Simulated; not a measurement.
## PtCl2 (1T sheet): how robust is the cRPA U?

What does U in PtCl2 (1T sheet) depend on besides the window?

Method: constrained RPA on LDA, plane waves, PAW.

Most raw output is cut from this account.

### Step 1. The structure

The cell holds 3 atoms: 1 Pt and 2 Cl. Its edges and angles: a = 3.621 Å, b = 3.621 Å, c = 30.182 Å, α = 90.0°, β = 90.0°, γ = 120.0°. Vacuum lies along c.

The structure was relaxed with LDA. The structure was generated from a model, not taken from a measurement. The runs that relaxed it are not among those shown. The program's search for lower electronic states was switched off, so nothing shows that the state found is the lowest. Spin-orbit coupling is left out unless a step names it. The default PAW set here is soft_2. Its files were made with PBE. The Coulomb interaction is cut off across the vacuum.

### Step 2. Base: Pt eg, bands v1 to c1, 6×6×1 mesh, medium accuracy

Constrained RPA screens the interaction with every transition except those inside the target bands, which a later many-body model would treat itself.

File input.yaml:

```yaml
crystal:
  lattice:
    - [0.0, -2.56077343, 2.56077343]
    - [2.56077343, 0.0, -2.56077343]
    - [17.42582784, 17.42582784, 17.42582784]
  atoms:
    - { symbol: Pt, position: [0.0, 0.0, 0.3179203343] }
    - { symbol: Cl, position: [0.3333333333, 0.6666666667, 0.3608009691] }
    - { symbol: Cl, position: [0.6666666667, 0.3333333333, 0.2750396995] }
  periodic: [true, true, false]
kpoints:
  mp_grid: { grid: [6, 6, 1] }
hamiltonian:
  xc: lda
scf:
  occupations: { method: gaussian, width: 0.08 }
  n_extra_bands: 19
  max_iter: 150
  lower_state_search: "off"
output:
  crpa:
    kmesh: [6, 6, 1]
    target_bands: [v1, c1]
    projections: [{ species: Pt, l: d, shell: 5, orbitals: [dz2, dx2-y2] }]
  local_orbitals:
    kmesh: [12, 12, 1]
    orbitals: [{ species: Pt, l: d, shell: 5, orbitals: [dz2, dx2-y2] }]
    window: { bands: [v1, c1] }
    seedname: lo
```

Run with:

```console
$ dft run input.yaml --threads 4 --pin off --max-ram 14745MiB --backend cpu --events-out ev --progress --plain --runs-dir out
```

Elapsed: 2.2 min, on 4 threads of Arm Neoverse V1, shared host; peak memory 1.8 GiB.

Numbers from this step:

| Item | Value |
| --- | --- |
| U | 2.914 eV |
| U prime (inter-orbital) | 2.416 eV |
| J | 0.2490 eV |
| bare V | 9.220 eV |
| bare J | 0.4558 eV |
| stated bound on U | 0.008551 eV |
| U over bare V | 0.3161 |
| electrons in the window | 2.000 |
| head of the constrained inverse dielectric matrix | 0.6641 |
| least eigenvalue of the projection's overlap | 0.4277 |
| target functions | 2 |
| bands in the sums | 34 |
| r.m.s. miss of the model bands | 1.08e-4 eV |
| width of the target bands | 0.7115 eV |
| weight of the projected orbitals in the window | 0.5297 |

On the Pt eg shell, screening brings the on-site interaction from 9.2 eV down to U = 2.91 eV.

### Step 3. Changed: 9×9×1 mesh

Changes to input.yaml since step 2:

```diff
@@ -21,9 +21,4 @@
   crpa:
-    kmesh: [6, 6, 1]
+    kmesh: [9, 9, 1]
     target_bands: [v1, c1]
     projections: [{ species: Pt, l: d, shell: 5, orbitals: [dz2, dx2-y2] }]
-  local_orbitals:
-    kmesh: [12, 12, 1]
-    orbitals: [{ species: Pt, l: d, shell: 5, orbitals: [dz2, dx2-y2] }]
-    window: { bands: [v1, c1] }
-    seedname: lo
```

It took 5.9 min on 4 threads; peak memory 2 GiB; 23 min of CPU time.

This step gave:

| Property | Result |
| --- | --- |
| U | 2.918 eV |
| U prime (inter-orbital) | 2.420 eV |
| J | 0.2488 eV |
| bare V | 9.198 eV |
| bare J | 0.4556 eV |
| stated bound on U | 0.006684 eV |
| U over bare V | 0.3172 |
| electrons in the window | 2.000 |
| head of the constrained inverse dielectric matrix | 0.6868 |
| least eigenvalue of the projection's overlap | 0.4277 |
| target functions | 2 |
| bands in the sums | 34 |
| width of the target bands | 0.7115 eV |
| weight of the projected orbitals in the window | 0.5297 |

On the Pt eg shell, screening brings the on-site interaction from 9.2 eV down to U = 2.92 eV.

### Step 4. Changed: 3×3×1 mesh

Changes to input.yaml since step 3:

```diff
@@ -21,3 +21,3 @@
   crpa:
-    kmesh: [9, 9, 1]
+    kmesh: [3, 3, 1]
     target_bands: [v1, c1]
```

Wall time 34 s (4 threads); peak memory 1.7 GiB; 2.1 min of CPU time.

This step gave:

| Property | Result |
| --- | --- |
| U | 2.952 eV |
| U prime (inter-orbital) | 2.447 eV |
| J | 0.2526 eV |
| bare V | 9.427 eV |
| bare J | 0.4585 eV |
| stated bound on U | 0.008967 eV |
| U over bare V | 0.3132 |
| electrons in the window | 2.000 |
| head of the constrained inverse dielectric matrix | 0.6292 |
| least eigenvalue of the projection's overlap | 0.4277 |
| target functions | 2 |
| bands in the sums | 34 |
| width of the target bands | 0.7115 eV |
| weight of the projected orbitals in the window | 0.5297 |

On the Pt eg shell, screening brings the on-site interaction from 9.4 eV down to U = 2.95 eV.

### Step 5. Changed: sums over states on smooth products

Changes to input.yaml since step 4:

```diff
@@ -21,4 +21,8 @@
   crpa:
-    kmesh: [3, 3, 1]
+    kmesh: [6, 6, 1]
     target_bands: [v1, c1]
     projections: [{ species: Pt, l: d, shell: 5, orbitals: [dz2, dx2-y2] }]
+    accuracy: sum_over_states
+    pair_densities: pseudo
+    n_empty_bands: 32
+    ecut_chi: 136
```

It took 13 s on 4 threads; peak memory 0.67 GiB.

This variant gives U = 3.15 eV against 2.91 eV. It is a finite sum over empty states with no bound on its error and stays out of the table below.

### Step 6. Changed: sums over states

Changes to input.yaml since step 5:

```diff
@@ -25,4 +25,3 @@
     accuracy: sum_over_states
-    pair_densities: pseudo
     n_empty_bands: 32
-    ecut_chi: 136
+    ecut_chi: 70
```

It took 10 s on 4 threads; peak memory 0.71 GiB; 37 s of CPU time.

This variant gives U = 3.08 eV against 2.91 eV. It is a finite sum over empty states with no bound on its error and stays out of the table below.

### Step 7. Changed: strain +3%

The cell differs from the one that the last finished run ended in (a 3.621 → 3.730 Å, b 3.621 → 3.730 Å).

input.yaml, the sections that differ from step 6:

```yaml
crystal:
  lattice:
    - [0.0, -2.6375966329, 2.6375966329]
    - [2.6375966329, 0.0, -2.6375966329]
    - [17.42582784, 17.42582784, 17.42582784]
  atoms:
    - { symbol: Pt, position: [0.0, 0.0, 0.3179203343] }
    - { symbol: Cl, position: [0.3333333333, 0.6666666667, 0.3608009691] }
    - { symbol: Cl, position: [0.6666666667, 0.3333333333, 0.2750396995] }
  periodic: [true, true, false]
output:
  crpa:
    kmesh: [6, 6, 1]
    target_bands: [v1, c1]
    projections: [{ species: Pt, l: d, shell: 5, orbitals: [dz2, dx2-y2] }]
  local_orbitals:
    kmesh: [12, 12, 1]
    orbitals: [{ species: Pt, l: d, shell: 5, orbitals: [dz2, dx2-y2] }]
    window: { bands: [v1, c1] }
    seedname: lo
# kpoints, hamiltonian, scf: as in step 6
```

Wall time 2.3 min (4 threads); peak memory 1.8 GiB.

Numbers from this step:

```yaml
u: 2.848 eV
u_prime_inter_orbital: 2.347 eV
j: 0.2504 eV
bare_v: 9.285 eV
bare_j: 0.4574 eV
stated_bound_on_u: 0.008221 eV
u_over_bare_v: 0.3067
electrons_in_the_window: 2.000
head_of_the_constrained_inverse_dielectric_matrix: 0.6551
least_eigenvalue_of_the_projection_s_overlap: 0.4424
target_functions: 2
bands_in_the_sums: 34
r_m_s_miss_of_the_model_bands: 6.82e-5 eV
width_of_the_target_bands: 0.6673 eV
weight_of_the_projected_orbitals_in_the_window: 0.5437
```

On the Pt eg shell, screening brings the on-site interaction from 9.3 eV down to U = 2.85 eV.

### Step 8. Changed: potentials

input.yaml, the sections that differ from step 7:

```yaml
crystal:
  lattice:
    - [0.0, -2.56077343, 2.56077343]
    - [2.56077343, 0.0, -2.56077343]
    - [17.42582784, 17.42582784, 17.42582784]
  atoms:
    - { symbol: Pt, position: [0.0, 0.0, 0.3179203343] }
    - { symbol: Cl, position: [0.3333333333, 0.6666666667, 0.3608009691] }
    - { symbol: Cl, position: [0.6666666667, 0.3333333333, 0.2750396995] }
  periodic: [true, true, false]
hamiltonian:
  xc: lda
  pseudopotentials: { kind: paw, source: dft }
output:
  crpa:
    kmesh: [6, 6, 1]
    target_bands: [v1, c1]
    projections: [{ species: Pt, l: d, shell: 5, orbitals: [dz2, dx2-y2] }]
# kpoints, scf: as in step 7
```

Elapsed: 3.2 min, on 4 threads; peak memory 3.6 GiB; 12 min of CPU time.

This step gave:

```yaml
u: 2.913 eV
u_prime_inter_orbital: 2.416 eV
j: 0.2485 eV
bare_v: 9.219 eV
bare_j: 0.4555 eV
stated_bound_on_u: 0.01142 eV
u_over_bare_v: 0.3160
electrons_in_the_window: 2.000
head_of_the_constrained_inverse_dielectric_matrix: 0.6641
least_eigenvalue_of_the_projection_s_overlap: 0.4264
target_functions: 2
bands_in_the_sums: 34
width_of_the_target_bands: 0.7112 eV
weight_of_the_projected_orbitals_in_the_window: 0.5280
```

On the Pt eg shell, screening brings the on-site interaction from 9.2 eV down to U = 2.91 eV.

### Step 9. Side by side

Times are wall times on 4 threads of Arm Neoverse V1, shared host, good to a factor of about two.

```tsv
run	bare V (eV)	U (eV)	J (eV)	bound on U (eV)	width (eV)	time
target window	9.22	2.914	0.249	0.0086	0.71	2.2 min
9×9×1 mesh	9.20	2.918	0.249	0.0067	0.71	5.9 min
3×3×1 mesh	9.43	2.952	0.253	0.0090	0.71	34 s
strain +3%	9.29	2.848	0.250	0.0082	0.67	2.3 min
potentials	9.22	2.913	0.249	0.0114	0.71	3.2 min
```

### Step 10. Outcome

* target window: U 2.91 eV, J 0.25 eV
* 9×9×1 mesh: U 2.92 eV, J 0.25 eV
* 3×3×1 mesh: U 2.95 eV, J 0.25 eV
* strain +3%: U 2.85 eV, J 0.25 eV
* potentials: U 2.91 eV, J 0.25 eV

What this shows: 9×9×1 mesh moves U by +0.003 eV (within the solver's bounds, for the mean over orbitals) at 2.7 times the time. 3×3×1 mesh moves U by +0.04 eV at 0.26 times the time. Strain +3% moves U by −0.07 eV. Potentials moves U by −0.002 eV (within the solver's bounds, for the mean over orbitals). The printed bound covers the solver alone, not the mesh. The parent state is non-magnetic and the interaction static (zero frequency); U depends on the window and the orbitals, so it belongs to this model alone. Spin-orbit coupling, which is strong for atoms this heavy, is left out.

[Paths, hosts, dates, memory and timing lines, banners, echoed tables and standing remarks are left out of the program output.]

[Logs are printed without paths, hosts, clocks, repeated set-up lines and the standing remarks that a program may print on its own settings, such as how far it seeks lower states.]

[Runs of the session that timed out or met a known fault of the program may be left out.]

[Hosts, paths, dates, database ids (printed as entryN), source tags and the programs' standing remarks are cut or masked in the printed files.]
